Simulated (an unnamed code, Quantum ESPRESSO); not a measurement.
# Thickness dependence of 1T-SnS2, part 7 of 8

Aim: screening, gap and ionisation potential of 1T-SnS2 against the number of layers.

Quantum ESPRESSO 7.5; plane-wave DFT, PBEsol, GBRV ultrasoft pseudopotentials; geometry by the unnamed code with PAW datasets.

So far. Step 13 (Electrostatic potential, 2 layers): The slope in the vacuum is 0.100 eV/Å for an applied 0.10 V/Å, as it should be. Step 14 (Bands along a path, 2 layers: no field): Along this path the valence top lies between Γ and M and the conduction bottom at M.

## (19) SCF with pw.x, 3 layers: field 0.1 V/Å

Input file n3.f1.in:

```
&control
  prefix = 'n3.f1'
  outdir = './out'
  pseudo_dir = './pseudo'
  calculation = 'scf'
  tprnfor = .true.
  tefield = .true.
  dipfield = .true.
/
&system
  ibrav = 0
  nat = 9
  ntyp = 2
  ecutwfc = 40
  ecutrho = 200
  occupations = 'smearing'
  smearing = 'fd'
  degauss = 0.004
  edir = 3
  emaxpos = 0.97
  eopreg = 0.04
  eamp = 0.00194469
  nbnd = 43
/
&electrons
  conv_thr = 1e-09
  mixing_beta = 0.4
  electron_maxstep = 120
  mixing_mode = 'plain'
  startingpot = 'file'
/
ATOMIC_SPECIES
  S   32.0600  s_pbesol_v1.4.uspp.F.UPF
  Sn  118.7100  sn_pbesol_v1.4.uspp.F.UPF
CELL_PARAMETERS angstrom
  3.66795727618964 -0.00000000000000 -0.00000000000000
  -1.83397863809482 3.17654418117621 0.00000000000000
  -0.00000000000000 -0.00000000000000 29.04550052800000
ATOMIC_POSITIONS crystal
  S   0.666666666667 0.333333333333 0.248906475841
  Sn  -0.000000000000 0.000000000000 0.299934287229
  S   0.333333333333 0.666666666667 0.350875702609
  S   0.666666666667 0.333333333333 0.449088526757
  Sn  -0.000000000000 0.000000000000 0.499998784624
  S   0.333333333333 0.666666666667 0.550909046008
  S   0.666666666667 0.333333333333 0.649125538951
  Sn  0.000000000000 -0.000000000000 0.700066904333
  S   0.333333333333 0.666666666667 0.751094733649
K_POINTS automatic
  12 12 1 0 0 0
```

The run is started by

```bash
> cp -r out/n3.f0.save out/n3.f1.save
> OMP_NUM_THREADS=1 mpirun -n 4 pw.x -nk 4 -in n3.f1.in > n3.f1.out
```

The log of the run:

```text
[banner, memory and clock lines left out]
Program PWSCF v.7.5 starts
[...]
number of electrons       =        78.00
     number of Kohn-Sham states=           43
     kinetic-energy cutoff     =      40.0000  Ry
     charge density cutoff     =     200.0000  Ry
[...]
number of k points=    74  Fermi-Dirac smearing, width (Ry)=  0.0040
[...]
Dense  grid:   109183 G-vectors     FFT dimensions: (  32,  32, 250)
[...]
The initial density is read from file :
[...]
negative rho (up, down):  4.779E-05 0.000E+00
[...]
Starting wfcs are   51 randomized atomic wfcs
[...]
negative rho (up, down):  4.768E-05 0.000E+00
[...]
estimated scf accuracy    <       0.03042331 Ry
[...]
negative rho (up, down):  4.776E-05 0.000E+00
[...]
estimated scf accuracy    <      10.30478703 Ry
[...]
negative rho (up, down):  4.763E-05 0.000E+00
[...]
estimated scf accuracy    <       0.01364823 Ry
[...]
negative rho (up, down):  4.756E-05 0.000E+00
[...]
estimated scf accuracy    <       0.00737754 Ry
[...]
negative rho (up, down):  4.757E-05 0.000E+00
[...]
estimated scf accuracy    <       0.00677803 Ry
[...]
negative rho (up, down):  4.760E-05 0.000E+00
[...]
estimated scf accuracy    <       0.00548330 Ry
[...]
negative rho (up, down):  4.762E-05 0.000E+00
[...]
estimated scf accuracy    <       0.00448931 Ry
[...]
negative rho (up, down):  4.765E-05 0.000E+00
[...]
estimated scf accuracy    <       0.00339454 Ry
[...]
negative rho (up, down):  4.767E-05 0.000E+00
[...]
estimated scf accuracy    <       0.00276936 Ry
[...]
negative rho (up, down):  4.772E-05 0.000E+00
[...]
estimated scf accuracy    <       0.00218337 Ry
[...]
negative rho (up, down):  4.782E-05 0.000E+00
[...]
estimated scf accuracy    <       0.00108044 Ry
[...]
negative rho (up, down):  4.776E-05 0.000E+00
[...]
estimated scf accuracy    <       0.00000918 Ry
[...]
negative rho (up, down):  4.772E-05 0.000E+00
[...]
estimated scf accuracy    <       0.00001105 Ry
[...]
negative rho (up, down):  4.776E-05 0.000E+00
[...]
estimated scf accuracy    <       0.00000628 Ry
[...]
negative rho (up, down):  4.775E-05 0.000E+00
[...]
estimated scf accuracy    <       0.00000689 Ry
[...]
negative rho (up, down):  4.773E-05 0.000E+00
[...]
estimated scf accuracy    <       0.00000370 Ry
[...]
negative rho (up, down):  4.773E-05 0.000E+00
[...]
estimated scf accuracy    <       0.00000004 Ry
[...]
negative rho (up, down):  4.773E-05 0.000E+00
[...]
estimated scf accuracy    <       0.00000014 Ry
[...]
negative rho (up, down):  4.773E-05 0.000E+00
[...]
estimated scf accuracy    <       0.00000005 Ry
[...]
negative rho (up, down):  4.773E-05 0.000E+00
[...]
estimated scf accuracy    <          2.7E-09 Ry
[...]
negative rho (up, down):  4.773E-05 0.000E+00
[...]
estimated scf accuracy    <          1.0E-09 Ry
[...]
negative rho (up, down):  4.773E-05 0.000E+00
[...]
Computed dipole along edir(3) :
        Dipole                0.1798 Ry au,          0.4569 Debye
        Dipole field          0.0010 Ry au,
        E field amplitude [Ha a.u.]:  1.9447E-03
        Potential amp.        0.1007 Ry
        Total length         52.6925 bohr
[...]
the Fermi energy is     1.9374 ev
!    total energy              =    -621.06567824 Ry
     estimated scf accuracy    <          4.2E-11 Ry
     smearing contrib. (-TS)   =      -0.00000011 Ry
     internal energy E=F+TS    =    -621.06567814 Ry
[...]
one-electron contribution =   -3206.53782327 Ry
     hartree contribution      =    1633.31524454 Ry
     xc contribution           =    -177.95509017 Ry
     ewald contribution        =    1130.11251210 Ry
     electric field correction =      -0.00052135 Ry
     convergence has been achieved in  22 iterations
     negative rho (up, down):  4.773E-05 0.000E+00
[...]
Total force =     0.015211     Total SCF correction =     0.000038
[...]
```

Hardware: 4 MPI ranks of Arm Neoverse V1, shared host.

Numbers from this step:

| Item | Value |
| --- | --- |
| free energy | -8450.0290 eV |
| Fermi energy | 1.937 eV |
| dipole along the normal | 0.09512 e·Å |
| valence top, on the run's zero | 1.220 eV |
| conduction bottom, on the run's zero | 2.545 eV |
| gap by band count | 1.325 eV |

## (20) Electrostatic potential, 3 layers

Input file n3.f1.pot.in:

```
&inputpp
  prefix = 'n3.f1'
  outdir = './out'
  filplot = 'n3.f1.pot.dat'
  plot_num = 11
/
```

The run is started by

```bash
> OMP_NUM_THREADS=1 mpirun -n 4 pp.x -in n3.f1.pot.in > n3.f1.pot.out
```

This step gave:

- slope of the potential above: 0.1000 eV/Å
- upper vacuum line continued to the top atoms, over the valence top: 6.662 eV
- slope of the potential below: 0.09997 eV/Å
- lower vacuum line continued to the bottom atoms, over the valence top: 6.680 eV

The slope in the vacuum is 0.100 eV/Å for an applied 0.10 V/Å, as it should be.

[end of part 7 of 8]

[Logs are printed without paths, hosts, clocks, repeated set-up lines and the standing remarks that a program may print on its own settings, such as how far it seeks lower states.]

[Hosts, paths, dates, database ids (printed as entryN), source tags and the programs' standing remarks are cut or masked in the printed files.]

[Maps of the electrostatic potential energy from the unnamed code leave out the sawtooth potential of an applied field or a dipole correction, so their vacuum need not be flat; planar profiles and work functions include it.]
